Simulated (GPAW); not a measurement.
Computed results, one entry a study.

```
! title: STM contrast on Bi2Te2S quintuple layer monolayer
! method: GPAW, PAW setups; slab in vacuum (and 1 further level or step)
! program: GPAW 26.7.0
! settings of one run: mode pw, cutoff 400 eV, PBE, k mesh (9, 9), fermi-dirac smearing, smearing width 0.05 eV, nbands 160, dipole on, probe 4.8 Å, height 3.5 Å, vac 7 Å, STM (-0.5, 0.5) V
! cost: 2 runs, 22 min in all on 1 thread of Arm Neoverse V2, shared host (the runs of this entry)
! notes: The images are of Tersoff-Hamann type: an s-wave tip, no tip-sample forces, heights closer than in a microscope. The layer’s cell and atoms come from the relaxation; spin-orbit coupling and temperature are left out.
! work function, both faces (Fermi level placed in the gap by the smearing): 4.97 eV
! ionisation energy from the upper face (highest filled level on the mesh): 5.53 eV
! electron affinity from the upper face (lowest empty Kohn-Sham level on the mesh): 4.55 eV
! dipole along the normal: -2.5e-4 e Å, near the numerical noise
! corrugation at 0.5 V: 0.161 Å
CELL_PARAMETERS angstrom
4.28450 0.00000 0.00000
-2.14225 3.71048 0.00000
0.00000 0.00000 21.08210
ATOMIC_POSITIONS crystal
Te 0.33333 0.66667 0.33204
Bi 0.66667 0.33333 0.41672
S 0.00000 0.00000 0.50000
Bi 0.33333 0.66667 0.58328
Te 0.66667 0.33333 0.66797
```

[Logs are printed without paths, hosts, clocks, repeated set-up lines and the standing remarks that a program may print on its own settings, such as how far it seeks lower states.]

[Hosts, paths, dates, database ids (printed as entryN), source tags and the programs' standing remarks are cut or masked in the printed files.]
